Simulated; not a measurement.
# AlN/LiF: band offsets and transmission through a thin layer, part 4 of 5

Is the second crystal in AlN/LiF a barrier for electrons, for holes, or both? The lead is AlN rock salt(001) and the layer set into it LiF rock salt(001), on a common net of side 2.878 Å (+0.0 % and +0.0 % against typed lattice constants near PBE's). Layer spacings come from each crystal relaxed along the normal on that net, and the joins take the mean spacing. The first steps treat the bulk crystals alone.

PBE DFT, plane waves, PAW files (the session's first sound run).

So far. Step 9 (Transmission through the layer, stack AlN 9 / LiF 6 …): At the listed wavevectors the lead's channels close after +0.00 eV and open again at +4.60 eV (grid energies). At +4.80 eV, 0.2 eV over the upper of these grid energies, the mean transmission is 0.026, and at -0.20 eV it is 2.6e-9. In the worse lead the potential repeats within 0.7 meV, which the program lets pass. Step 11 (Aligning the bands): The valence offset is -5.81 eV.

The structure was built from a prototype and need not be the compound's stable phase.

**13. Relaxation**

This step: PBE DFT, plane waves, PAW files.

The stack is relaxed at a fixed cell, since the spacings at the joins were only estimated. The total length stays as laid. The atoms in the middle of the lead are held.

input.yaml

```yaml
crystal:
  lattice:
    - [2.878, 0.0, 0.0]
    - [0.0, 2.878, 0.0]
    - [1.439, 1.439, 30.5190208182]
  atoms:
    - { symbol: "N", position: [0.0, 0.0, 0.0] }
    - { symbol: Al, position: [0.5, 0.5, 0.0] }
    - { symbol: "N", position: [0.4666530031, 0.4666530031, 0.0666939937] }
    - { symbol: Al, position: [-0.0333469969, -0.0333469969, 0.0666939937] }
    - { symbol: "N", position: [-0.0666939937, -0.0666939937, 0.1333879875] }
    - { symbol: Al, position: [0.4333060063, 0.4333060063, 0.1333879875] }
    - { symbol: "N", position: [0.3999590094, 0.3999590094, 0.2000819812] }
    - { symbol: Al, position: [-0.1000409906, -0.1000409906, 0.2000819812] }
    - { symbol: "N", position: [-0.1333879875, -0.1333879875, 0.2667759749] }
    - { symbol: Al, position: [0.3666120125, 0.3666120125, 0.2667759749] }
    - { symbol: "N", position: [0.3332650157, 0.3332650157, 0.3334699687] }
    - { symbol: Al, position: [-0.1667349843, -0.1667349843, 0.3334699687] }
    - { symbol: "N", position: [-0.2000819812, -0.2000819812, 0.4001639624] }
    - { symbol: Al, position: [0.2999180188, 0.2999180188, 0.4001639624] }
    - { symbol: "N", position: [0.2665710219, 0.2665710219, 0.4668579561] }
    - { symbol: Al, position: [-0.2334289781, -0.2334289781, 0.4668579561] }
    - { symbol: "N", position: [-0.2667759749, -0.2667759749, 0.5335519498] }
    - { symbol: Al, position: [0.2332240251, 0.2332240251, 0.5335519498] }
    - { symbol: F, position: [0.1998941076, 0.1998941076, 0.6002117847] }
    - { symbol: Li, position: [-0.3001058924, -0.3001058924, 0.6002117847] }
    - { symbol: F, position: [-0.3334187304, -0.3334187304, 0.6668374608] }
    - { symbol: Li, position: [0.1665812696, 0.1665812696, 0.6668374608] }
    - { symbol: F, position: [0.1332684316, 0.1332684316, 0.7334631369] }
    - { symbol: Li, position: [-0.3667315684, -0.3667315684, 0.7334631369] }
    - { symbol: F, position: [-0.4000444065, -0.4000444065, 0.800088813] }
    - { symbol: Li, position: [0.0999555935, 0.0999555935, 0.800088813] }
    - { symbol: F, position: [0.0666427555, 0.0666427555, 0.866714489] }
    - { symbol: Li, position: [-0.4333572445, -0.4333572445, 0.866714489] }
    - { symbol: F, position: [-0.4666700825, -0.4666700825, 0.9333401651] }
    - { symbol: Li, position: [0.0333299175, 0.0333299175, 0.9333401651] }
kpoints:
  mp_grid: { grid: [8, 8, 1] }
scf:
  occupations: { method: fixed }
  max_iter: 120
hamiltonian:
  xc: pbe
relax:
  f_tol: 0.03
  max_steps: 40
  constraints: [{ sites: [2, 3, 4, 5, 6, 7, 8, 9, 10, 11, 12, 13, 14, 15] }]
output:
  forces: true
```

The run is started by

```console
$ dft run input.yaml --threads 4 --pin off --max-ram 10240MiB --backend cpu --events-out ev --progress --plain --runs-dir out
```

Numbers of over 12 decimals in the logs are rounded to 6 here.

The program printed:

```text
[...]
Crystal: 30 atoms, lattice volume = 252.786 Å³
Basis set: ecut = 420 eV, 4929 PW (Γ), exchange–correlation on 40×40×432 points (8 copies of the dense FFT grid, shifted against one another)
Bands: 96, of which v1, the nominal top of the filled ones, is band 66 counted from 1 (65 counted from 0)
Symmetry: 4 space group operations
k-points: 21 of 64
[...]
SCF iter   1: F=—  HF=-14411.514811 eV  |F-HF|=—  |Δ(HF+E_count)|=         —  Δρ=2.49e-3  dr2=1.92e-1  ethr=1.77e-3  ⟨swp⟩=6.0  Hψ=6977  notcnv=0  defer=562
[...]
SCF iter   6: F=-14411.446023 eV  HF=-14411.446032 eV  |F-HF|=8.94e-6  |Δ(HF+E_count)|=   5.59e-6  Δρ=9.08e-5  dr2=1.40e-5  ethr=1.70e-8  ⟨swp⟩=4.0  Hψ=5443  notcnv=0
SCF 1 converged in 6 iterations: F = -14411.446023 eV  dr2 = 1.40e-5
[...]
relax step   1: F+E_penalty+E_count = -14411.44602257 eV  Δ(F+E_penalty+E_count) = +0.000e0 eV  max|allowed force component| = 1.045e0 eV/Å  Δτ_max = 0.0000 Å  (6 SCF iters, dr2 threshold 2.25e-5 eV, accepted)
[...]
SCF iter   5: F=-14411.491879 eV  HF=-14411.491879 eV  |F-HF|=4.96e-7  |Δ(HF+E_count)|=   5.99e-6  Δρ=2.18e-5  dr2=1.05e-6  ethr=1.70e-8  ⟨swp⟩=3.0  Hψ=4412  notcnv=0
SCF 2 converged in 5 iterations: F = -14411.491879 eV  dr2 = 1.05e-6
relax step   2: F+E_penalty+E_count = -14411.49187890 eV  Δ(F+E_penalty+E_count) = -4.586e-2 eV  max|allowed force component| = 5.546e-1 eV/Å  Δτ_max = 0.0151 Å  (5 SCF iters, dr2 threshold 6.82e-5 eV, accepted)
SCF iter   1: F=—  HF=-14411.522445 eV  |F-HF|=—  |Δ(HF+E_count)|=         —  Δρ=2.83e-3  dr2=9.00e-3  ethr=3.10e-4  ⟨swp⟩=4.8  Hψ=3626  notcnv=0  defer=239
[...]
SCF iter   5: F=-14411.520986 eV  HF=-14411.520987 eV  |F-HF|=8.48e-7  |Δ(HF+E_count)|=   3.85e-6  Δρ=2.76e-5  dr2=2.12e-6  ethr=1.46e-8  ⟨swp⟩=4.0  Hψ=4729  notcnv=0
SCF 3 converged in 5 iterations: F = -14411.520986 eV  dr2 = 2.12e-6
relax step   3: F+E_penalty+E_count = -14411.52098605 eV  Δ(F+E_penalty+E_count) = -2.911e-2 eV  max|allowed force component| = 8.594e-2 eV/Å  Δτ_max = 0.0368 Å  (5 SCF iters, dr2 threshold 1.92e-5 eV, accepted)
[...]
relax step   4: F+E_penalty+E_count = -14411.52545089 eV  Δ(F+E_penalty+E_count) = -4.465e-3 eV  max|allowed force component| = 5.264e-2 eV/Å  Δτ_max = 0.0365 Å  (7 SCF iters, accepted)
[...]
relax step   5: F+E_penalty+E_count = -14411.52571297 eV  Δ(F+E_penalty+E_count) = -2.621e-4 eV  max|allowed force component| = 6.702e-2 eV/Å  Δτ_max = 0.0088 Å  (6 SCF iters, accepted)
[...]
relax step   6: F+E_penalty+E_count = -14411.52607055 eV  Δ(F+E_penalty+E_count) = -3.576e-4 eV  max|allowed force component| = 1.368e-3 eV/Å  Δτ_max = 0.0037 Å  (4 SCF iters, dr2 threshold 1.69e-6 eV, accepted)
[...]
SCF iter   3: F=-14411.526071 eV  HF=-14411.526071 eV  |F-HF|=1.60e-8  |Δ(HF+E_count)|=   1.77e-9  Δρ=4.44e-6  dr2=6.92e-8  ethr=7.58e-11  ⟨swp⟩=3.6  Hψ=4571  notcnv=0
SCF 7 converged in 3 iterations: F = -14411.526071 eV  dr2 = 6.92e-8
relax step   7: F+E_penalty+E_count = -14411.52607066 eV  Δ(F+E_penalty+E_count) = -1.138e-7 eV  max|allowed force component| = 1.511e-3 eV/Å  Δτ_max = 0.0000 Å  (3 SCF iters, accepted)
SCF converged after 3 iterations
Free energy (F): -14411.526071 eV
[...]
Internal energy: -14411.526071 eV  (E = F + TS)
E sigma→0 (E₀):  -14411.526071 eV
Fermi energy:    8.631022 eV
[...]
--- Forces (eV/Å), atoms counted from 1 ---
  atom   1  N     -0.00000270    -0.00000270    -0.00151089
  atom   2  Al     0.00000106     0.00000106    -0.00111722
  atom   3  N     -0.00000312    -0.00000312     0.20243039
  atom   4  Al     0.00000014     0.00000014    -0.10459413
  atom   5  N      0.00000177     0.00000177     0.00321047
  atom   6  Al    -0.00000058    -0.00000058    -0.00434410
  atom   7  N     -0.00000294    -0.00000294    -0.00026939
  atom   8  Al     0.00000072     0.00000072    -0.00006352
  atom   9  N      0.00000000     0.00000000     0.00000000
  atom  10  Al    -0.00000000    -0.00000000     0.00000000
  atom  11  N      0.00000294     0.00000294     0.00026939
  atom  12  Al    -0.00000072    -0.00000072     0.00006352
  atom  13  N     -0.00000177    -0.00000177    -0.00321047
  atom  14  Al     0.00000058     0.00000058     0.00434410
  atom  15  N      0.00000312     0.00000312    -0.20243039
  atom  16  Al    -0.00000014    -0.00000014     0.10459413
  atom  17  N      0.00000270     0.00000270     0.00151089
  atom  18  Al    -0.00000106    -0.00000106     0.00111722
  atom  19  F      0.00000009     0.00000009     0.00099851
  atom  20  Li    -0.00000119    -0.00000119    -0.00041286
  atom  21  F      0.00000042     0.00000042    -0.00006183
  atom  22  Li    -0.00000011    -0.00000011    -0.00052148
  atom  23  F      0.00000068     0.00000068     0.00020498
  atom  24  Li     0.00000052     0.00000052     0.00080202
  atom  25  F     -0.00000068    -0.00000068    -0.00020498
  atom  26  Li    -0.00000052    -0.00000052    -0.00080202
  atom  27  F     -0.00000042    -0.00000042     0.00006183
  atom  28  Li     0.00000011     0.00000011     0.00052148
  atom  29  F     -0.00000009    -0.00000009    -0.00099851
  atom  30  Li     0.00000119     0.00000119     0.00041286
  max |Σ_I F_I| component: 2.18e-17 eV/Å
--- Relaxed structure (7 steps of the walk, 7 accepted, 0 SCFs on fresh bases) ---
  F+E_penalty+E_count = -14411.52607066 eV   max|allowed force component| = 1.511e-3 eV/Å
  atoms:
    - { symbol: N, position: [0.00017979, 0.00017979, -0.000359784] }
    - { symbol: Al, position: [0.499433, 0.499433, 0.0011345] }
    - { symbol: N, position: [0.46665300314, 0.46665300314, 0.066694] }
    - { symbol: Al, position: [-0.03334699686, -0.03334699686, 0.066694] }
    - { symbol: N, position: [-0.066693993735, -0.066693993735, 0.13338798747] }
    - { symbol: Al, position: [0.433306006265, 0.433306006265, 0.13338798747] }
    - { symbol: N, position: [0.399959009415, 0.399959009415, 0.20008198117] }
    - { symbol: Al, position: [-0.100041, -0.100041, 0.20008198117] }
    - { symbol: N, position: [-0.133388, -0.133388, 0.26677597492] }
    - { symbol: Al, position: [0.36661201254, 0.36661201254, 0.26677597492] }
    - { symbol: N, position: [0.333265015665, 0.333265015665, 0.333470] }
    - { symbol: Al, position: [-0.166734984335, -0.166734984335, 0.333470] }
    - { symbol: N, position: [-0.200081981185, -0.200081981185, 0.400164] }
    - { symbol: Al, position: [0.299918018815, 0.299918018815, 0.400164] }
    - { symbol: N, position: [0.26657102194, 0.26657102194, 0.466858] }
    - { symbol: Al, position: [-0.233429, -0.233429, 0.466858] }
    - { symbol: N, position: [-0.266956, -0.266956, 0.533912] }
    - { symbol: Al, position: [0.233791, 0.233791, 0.532417] }
    - { symbol: F, position: [0.198675, 0.198675, 0.602651] }
    - { symbol: Li, position: [-0.300654, -0.300654, 0.601309] }
    - { symbol: F, position: [-0.334132, -0.334132, 0.668265] }
    - { symbol: Li, position: [0.165716, 0.165716, 0.668569] }
    - { symbol: F, position: [0.133008, 0.133008, 0.733985] }
    - { symbol: Li, position: [-0.366957, -0.366957, 0.733915] }
    - { symbol: F, position: [-0.399784, -0.399784, 0.799567] }
    - { symbol: Li, position: [0.100181, 0.100181, 0.799637] }
    - { symbol: F, position: [0.067356, 0.067356, 0.865287] }
    - { symbol: Li, position: [-0.432491, -0.432491, 0.864982] }
    - { symbol: F, position: [-0.465451, -0.465451, 0.930901] }
    - { symbol: Li, position: [0.033878, 0.033878, 0.932243] }
```

The job ended after 59 s (4 threads of AMD EPYC 7R43, shared host; peak memory 1.1 GiB).

Step by step:

| step | energy less that of the first step (eV) | largest force component (eV/Å) |
| --- | --- | --- |
| 1 | 0.0000 | 1.0446 |
| 2 | -0.0459 | 0.5546 |
| 3 | -0.0750 | 0.0859 |
| 4 | -0.0794 | 0.0526 |
| 5 | -0.0797 | 0.0670 |
| 6 | -0.0800 | 0.0014 |
| 7 | -0.0800 | 0.0015 |

The atoms that moved most (Å):

| atom | dx | dy | dz | length |
| --- | --- | --- | --- | --- |
| F19 | 0.000 | 0.000 | 0.074 | 0.074 |
| F29 | 0.000 | 0.000 | -0.074 | 0.074 |
| Li22 | 0.000 | 0.000 | 0.053 | 0.053 |
| Li28 | 0.000 | 0.000 | -0.053 | 0.053 |
| F21 | 0.000 | 0.000 | 0.044 | 0.044 |
| F27 | 0.000 | 0.000 | -0.044 | 0.044 |
| Al2 | 0.000 | 0.000 | 0.035 | 0.035 |
| Al18 | 0.000 | 0.000 | -0.035 | 0.035 |

Final coordinates:

```xyz
30
Lattice="2.8780 0.0000 0.0000 0.0000 2.8780 0.0000 1.4390 1.4390 30.5190" Properties=species:S:1:pos:R:3 pbc="T T T"
N     0.0000    0.0000   -0.0110
Al    1.4390    1.4390    0.0346
N     1.4390    1.4390    2.0354
Al    0.0000    0.0000    2.0354
N     0.0000    0.0000    4.0709
Al    1.4390    1.4390    4.0709
N     1.4390    1.4390    6.1063
Al    0.0000    0.0000    6.1063
N     0.0000    0.0000    8.1417
Al    1.4390    1.4390    8.1417
N     1.4390    1.4390   10.1772
Al    0.0000    0.0000   10.1772
N     0.0000    0.0000   12.2126
Al    1.4390    1.4390   12.2126
N     1.4390    1.4390   14.2480
Al    0.0000    0.0000   14.2480
N     0.0000    0.0000   16.2945
Al    1.4390    1.4390   16.2489
F     1.4390    1.4390   18.3923
Li    0.0000    0.0000   18.3513
F     0.0000    0.0000   20.3948
Li    1.4390    1.4390   20.4041
F     1.4390    1.4390   22.4005
Li    0.0000    0.0000   22.3984
F     0.0000    0.0000   24.4020
Li    1.4390    1.4390   24.4041
F     1.4390    1.4390   26.4077
Li    0.0000    0.0000   26.3984
F     0.0000    0.0000   28.4102
Li    1.4390    1.4390   28.4512
```

Numbers from this step:

- free energy: -14411.5261 eV
- Fermi energy: 8.631 eV

The largest force component on a free atom ends at 0.0015 eV/Å.

**14. T(E) with relaxed joins, stack AlN 9 / LiF 6, barrier thickness 12.2 Å**

This step: PBE DFT, plane waves, PAW files; ballistic transmission by layer matching, the first crystal as both leads.

T(E) again on the relaxed positions.

input.yaml

```yaml
crystal:
  lattice:
    - [2.878, 0.0, 0.0]
    - [0.0, 2.878, 0.0]
    - [1.439, 1.439, 30.5190208182]
  atoms:
    - { symbol: "N", position: [0.00017979, 0.00017979, -0.0003597844] }
    - { symbol: Al, position: [0.4994327082, 0.4994327082, 0.0011345011] }
    - { symbol: "N", position: [0.4666530031, 0.4666530031, 0.0666939937] }
    - { symbol: Al, position: [-0.0333469969, -0.0333469969, 0.0666939937] }
    - { symbol: "N", position: [-0.0666939937, -0.0666939937, 0.1333879875] }
    - { symbol: Al, position: [0.4333060063, 0.4333060063, 0.1333879875] }
    - { symbol: "N", position: [0.3999590094, 0.3999590094, 0.2000819812] }
    - { symbol: Al, position: [-0.1000409906, -0.1000409906, 0.2000819812] }
    - { symbol: "N", position: [-0.1333879875, -0.1333879875, 0.2667759749] }
    - { symbol: Al, position: [0.3666120125, 0.3666120125, 0.2667759749] }
    - { symbol: "N", position: [0.3332650157, 0.3332650157, 0.3334699687] }
    - { symbol: Al, position: [-0.1667349843, -0.1667349843, 0.3334699687] }
    - { symbol: "N", position: [-0.2000819812, -0.2000819812, 0.4001639624] }
    - { symbol: Al, position: [0.2999180188, 0.2999180188, 0.4001639624] }
    - { symbol: "N", position: [0.2665710219, 0.2665710219, 0.4668579561] }
    - { symbol: Al, position: [-0.2334289781, -0.2334289781, 0.4668579561] }
    - { symbol: "N", position: [-0.2669557649, -0.2669557649, 0.5339117342] }
    - { symbol: Al, position: [0.2337913168, 0.2337913168, 0.5324174487] }
    - { symbol: F, position: [0.1986746695, 0.1986746695, 0.6026510435] }
    - { symbol: Li, position: [-0.3006542023, -0.3006542023, 0.6013085384] }
    - { symbol: F, position: [-0.3341321263, -0.3341321263, 0.6682647572] }
    - { symbol: Li, position: [0.1657155067, 0.1657155067, 0.6685694866] }
    - { symbol: F, position: [0.1330080793, 0.1330080793, 0.7339847324] }
    - { symbol: Li, position: [-0.366957362, -0.366957362, 0.7339154326] }
    - { symbol: F, position: [-0.3997840542, -0.3997840542, 0.7995672174] }
    - { symbol: Li, position: [0.100181387, 0.100181387, 0.7996365172] }
    - { symbol: F, position: [0.0673561514, 0.0673561514, 0.8652871926] }
    - { symbol: Li, position: [-0.4324914816, -0.4324914816, 0.8649824632] }
    - { symbol: F, position: [-0.4654506444, -0.4654506444, 0.9309009063] }
    - { symbol: Li, position: [0.0338782273, 0.0338782273, 0.9322434114] }
kpoints:
  mp_grid: { grid: [8, 8, 1] }
scf:
  occupations: { method: fixed }
  max_iter: 120
hamiltonian:
  xc: pbe
output:
  eigenvalues: true
  dos: null
  transmission:
    leads: [[8, 10]]
    kpoints: [[0.0, 0.0], [0.5, 0.5]]
    e_range: [-1.5, 6.4]
    de: 0.1
  write_potential: true
  write_density: true
  volumetric_format: npy
checkpoint:
  write: relaxed.run
  compress: false
  write_wavefunctions: false
```

The program printed:

```text
Warning: the atoms were moved onto the symmetric positions of the space group found under crystal.symmetry.tolerance 1.0e-5 (fractional; no operation is sought that the atoms, as they stand in a round, miss by more than twice it, and no atom is moved by as much as it), and the run uses the moved positions. Before a round's move an operation carried an atom to 3.63e-6 Å from where it should land, the largest such dist [...]
[...]
Crystal: 30 atoms, lattice volume = 252.786 Å³
Basis set: ecut = 420 eV, 4929 PW (Γ)
Bands: 96, of which v1, the nominal top of the filled ones, is band 66 counted from 1 (65 counted from 0)
Symmetry: 4 space group operations
k-points: 21 of 64
[...]
SCF iter   1: F=—  HF=-14411.555042 eV  |F-HF|=—  |Δ(HF+E_count)|=         —  Δρ=2.21e-3  dr2=7.81e-2  ethr=1.77e-3  ⟨swp⟩=5.0  Hψ=7327  notcnv=0  defer=572
[...]
SCF iter   8: F=-14411.526241 eV  HF=-14411.526241 eV  |F-HF|=1.52e-8  |Δ(HF+E_count)|=   8.53e-8  Δρ=4.49e-6  dr2=3.46e-8  ethr=7.58e-11  ⟨swp⟩=24.4  Hψ=14260  notcnv=0
SCF 1 converged in 8 iterations: F = -14411.526241 eV  dr2 = 3.46e-8
[...]
transmission: 11 of 86 steps passed
transmission: 19 of 86 steps passed
[...]
transmission: 86 of 86 steps passed
SCF converged after 8 iterations
Free energy (F): -14411.526241 eV
[...]
Internal energy: -14411.526241 eV  (E = F + TS)
E sigma→0 (E₀):  -14411.526241 eV
Fermi energy:    8.630921 eV
[...]
--- Band table (eV; the first three rows and the last of 21) ---
  k-point 0: bands = [... 62 lower, 8.4344, 8.4583, 8.6309, 8.6309, 13.0966, 13.3133, 13.3762, 13.7868, ... 26 higher]
  k-point 1: bands = [... 62 lower, 8.3774, 8.4199, 8.4506, 8.5936, 13.4177, 13.7125, 13.7800, 14.1832, ... 26 higher]
  k-point 2: bands = [... 62 lower, 8.0299, 8.1400, 8.3437, 8.4507, 14.0550, 14.1486, 14.4804, 14.5995, ... 26 higher]
  k-point 20: bands = [... 62 lower, 5.7955, 5.8169, 6.7820, 6.7935, 13.0138, 13.1814, 13.4418, 13.9210, ... 26 higher]
--- Transmission ---
  basis      : 69 plane waves across, 43 finite elements along
  points     : 2, as listed
[...]
channels       : 0.000000e0 a spin
[...]
slowest decay  : 0.3271 /Å at (0.0000, 0.0000)
  junction   : crystal 0 to crystal 0, 8.46 to 36.95 Å
    transmission   : 0.000000e0 a spin
[...]
```

The job ended after 18 s (4 threads; peak memory 1.1 GiB; 70 s of CPU time).

This step gave:

```
free energy                      : -14411.5262 eV
gap on the k-mesh                : 4.383 eV
potential step in the lower lead : 0.5 meV
```

[end of part 4 of 5]

[Logs are printed without paths, hosts, clocks, repeated set-up lines and the standing remarks that a program may print on its own settings, such as how far it seeks lower states.]

[Hosts, paths, dates, database ids (printed as entryN), source tags and the programs' standing remarks are cut or masked in the printed files.]
